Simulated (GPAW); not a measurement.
# Screening of a field by 2H-TaSSe monolayer, part 2 of 2

Wanted: the out-of-plane polarisability of 2H-TaSSe monolayer.

GPAW 26.7.0; GPAW, PAW setups; layer in a repeated cell with vacuum, relaxation of atoms and in-plane cell (the session's first sound run).

So far. Step 5 (Field on): The dipole is now -0.0434 e Å, against -0.014 in the run without a field.

**8. In a field**

Input file run.py:

```python
import json
import numpy as np
from ase import Atoms
from gpaw import GPAW, PW
from gpaw.external import ConstantElectricField

slab = Atoms(
    ['Se', 'Ta', 'S'],
    positions=[
        [-0.00000, 1.96823, 8.00000],
        [-0.00000, 0.00000, 9.72529],
        [-0.00000, 1.96823, 11.23414]],
    cell=[[3.40907, 0.0, 0.0], [-1.70453, 2.95234, 0.0], [0.0, 0.0, 19.2341]],
    pbc=[True, True, False])

slab.calc = GPAW(mode=PW(400), xc='PBE', kpts={'size': (9, 9, 1), 'gamma': True},
                 occupations={'name': 'fermi-dirac', 'width': 0.05}, nbands='160%',
                 convergence={'density': 1e-05}, maxiter=200,
                 poissonsolver={'dipolelayer': 'xy'},
                 external=ConstantElectricField(0.1, [0, 0, 1]),
                 symmetry={'tolerance': 1e-3}, txt='slab.txt')
result = {}
energy = slab.get_potential_energy()
fermi = slab.calc.get_fermi_level()
v = slab.calc.get_electrostatic_potential().mean((0, 1)) - fermi
n = slab.calc.get_pseudo_density().mean((0, 1))
L = slab.cell[2, 2]
z = np.arange(len(v)) * L / len(v)
low, high = slab.positions[:, 2].min(), slab.positions[:, 2].max()
below, above = np.interp([low - 5.8, high + 5.8], z, v)
slopes = [np.interp(x, z, np.gradient(v, z)) for x in (low - 5.8, high + 5.8)]
eps = np.array([[slab.calc.get_eigenvalues(k, s) for k in range(len(slab.calc.get_ibz_k_points()))]
                for s in range(slab.calc.get_number_of_spins())]) - fermi
top, bottom = eps[eps < 0].max(), eps[eps > 0].min()
dipole = slab.get_dipole_moment()[2]
print(f'energy {energy:.4f} eV, Fermi level {fermi:.4f} eV, dipole {dipole:.5f} e A')
print(f'potential 5.8 A off the faces, from the Fermi level: lower {below:.4f} eV, upper {above:.4f} eV')
print(f'slope of the potential there: lower {slopes[0]:.5f}, upper {slopes[1]:.5f} eV/A')
print(f'nearest levels on the mesh: {top:.4f} and {bottom:.4f} eV')
print('magnetic moment', round(slab.get_magnetic_moment(), 3))
result.update(energy=energy, fermi=fermi, dipole=dipole, below=below, above=above, slopes=slopes, edges=[top, bottom],
              z=z.tolist(), v=v.tolist(), n=n.tolist(), positions=slab.positions.tolist(),
              forces=slab.get_forces(apply_constraint=False).tolist(), moments=slab.get_magnetic_moments().tolist())
json.dump(result, open('result.json', 'w'))
```

Command:

```console
OMP_NUM_THREADS=1 OPENBLAS_NUM_THREADS=1 python run.py
```

Elapsed: 34 s, on 1 thread of INTEL XEON PLATINUM 8581C at 2.10GHz (Emerald Rapids), shared host; peak memory 0.26 GiB.

The electrostatic potential energy of an electron (without an applied field's), less the Fermi level, planar mean by z:

z (Å), electrostatic potential energy of an electron (without an applied field's), less the Fermi level, planar mean (eV) and a bar from the least value:
```
        0        5.6 ##############################
        1        5.8 ##############################
        2        5.8 ##############################
        3        5.8 ##############################
        4        5.8 ##############################
        5        5.8 ##############################
        6        5.6 ##############################
        7        3.2 ###########################
        8      -18.3 
        9       -6.0 ###############
       10      -16.2 ###
       11      -12.6 #######
       12        1.5 #########################
       13        5.3 #############################
       14        5.5 ##############################
       15        5.5 ##############################
       16        5.5 ##############################
       17        5.5 ##############################
       18        5.5 ##############################
       19        5.5 ##############################
```

The dipole is now 0.0157 e Å, against -0.014 in the run without a field.

**9. In a field**

run.py, as its differences from that of step 8:

```diff
@@ -19,3 +19,3 @@
                  poissonsolver={'dipolelayer': 'xy'},
-                 external=ConstantElectricField(0.1, [0, 0, 1]),
+                 external=ConstantElectricField(0.2, [0, 0, 1]),
                  symmetry={'tolerance': 1e-3}, txt='slab.txt')
```

It took 37 s on 1 thread; peak memory 0.26 GiB.

The dipole is now 0.0452 e Å, against -0.014 in the run without a field.

**10. Field on**

run.py, as its differences from that of step 9:

```diff
@@ -19,3 +19,3 @@
                  poissonsolver={'dipolelayer': 'xy'},
-                 external=ConstantElectricField(0.2, [0, 0, 1]),
+                 external=ConstantElectricField(0.3, [0, 0, 1]),
                  symmetry={'tolerance': 1e-3}, txt='slab.txt')
```

Wall time 34 s (1 thread); peak memory 0.26 GiB.

The dipole is now 0.0748 e Å, against -0.014 in the run without a field.

**11. The series**

The members are put on one axis.

This step: induced dipole against applied field (GPAW 26.7.0).

Dipole along the normal against field:

```tsv
field (V/Å)	dipole along the normal (e·Å)
-0.200	-0.0729
-0.100	-0.0434
-0.050	-0.0286
0.000	-0.0138
0.050	9.2e-4
0.100	0.0157
0.200	0.0452
0.300	0.0748
```

**12. A changed run**

One more run, with changed settings.

This step: GPAW, PAW setups; slab in vacuum (GPAW 26.7.0).

run.py, as its differences from that of step 10:

```diff
@@ -4,3 +4,2 @@
 from gpaw import GPAW, PW
-from gpaw.external import ConstantElectricField
 
@@ -17,5 +16,4 @@
                  occupations={'name': 'fermi-dirac', 'width': 0.05}, nbands='160%',
-                 convergence={'density': 1e-05}, maxiter=200,
+                 convergence={'density': 1e-05}, maxiter=100,
                  poissonsolver={'dipolelayer': 'xy'},
-                 external=ConstantElectricField(0.3, [0, 0, 1]),
                  symmetry={'tolerance': 1e-3}, txt='slab.txt')
@@ -29,4 +27,4 @@
 low, high = slab.positions[:, 2].min(), slab.positions[:, 2].max()
-below, above = np.interp([low - 5.8, high + 5.8], z, v)
-slopes = [np.interp(x, z, np.gradient(v, z)) for x in (low - 5.8, high + 5.8)]
+below, above = np.interp([low - 1.0, high + 1.0], z, v)
+slopes = [np.interp(x, z, np.gradient(v, z)) for x in (low - 1.0, high + 1.0)]
 eps = np.array([[slab.calc.get_eigenvalues(k, s) for k in range(len(slab.calc.get_ibz_k_points()))]
@@ -36,3 +34,3 @@
 print(f'energy {energy:.4f} eV, Fermi level {fermi:.4f} eV, dipole {dipole:.5f} e A')
-print(f'potential 5.8 A off the faces, from the Fermi level: lower {below:.4f} eV, upper {above:.4f} eV')
+print(f'potential 1.0 A off the faces, from the Fermi level: lower {below:.4f} eV, upper {above:.4f} eV')
 print(f'slope of the potential there: lower {slopes[0]:.5f}, upper {slopes[1]:.5f} eV/A')
```

Wall time 12 s (1 thread); peak memory 0.18 GiB.

The run finished. A setting was moved off its sound value on purpose, so it serves as a test and not as the result.

The fault put into the input: the potential probed 1 A off the face (probe = 1.0).

**13. What came out**

| Property | Result |
| --- | --- |
| work function, upper and lower face | 5.737 and 5.489 eV |
| dipole along the normal | -0.0138 e Å |
| induced dipole per field | 0.295 e Å per V/Å |
| out-of-plane polarisability per area, α/(ε0 A) | 5.31 Å |

In words: The field induces 0.295 e Å per V/Å, a polarisable thickness α/(ε0 A) of 5.31 Å beside 3.23 Å between the outermost nuclei. A perfect conductor would give the distance between its two image planes; a dielectric of thickness t gives t(1 - 1/ε). The two faces differ by 0.25 eV, the step that the slab's dipole makes (e p/(ε0 A) gives 0.25 eV), so the dipole layer is needed. The induced dipole is linear in the field over this range. The relaxation of atoms and cell ran in a fully periodic cell without the dipole layer, so the atoms of this polar layer felt a small spurious field. The cell holds an odd number of electrons, so without spin polarisation it must come out metallic and without a moment, whatever its true state. The layer's cell and atoms come from the relaxation; spin-orbit coupling and temperature are left out.

[Logs are printed without paths, hosts, clocks, repeated set-up lines and the standing remarks that a program may print on its own settings, such as how far it seeks lower states.]

[Hosts, paths, dates, database ids (printed as entryN), source tags and the programs' standing remarks are cut or masked in the printed files.]
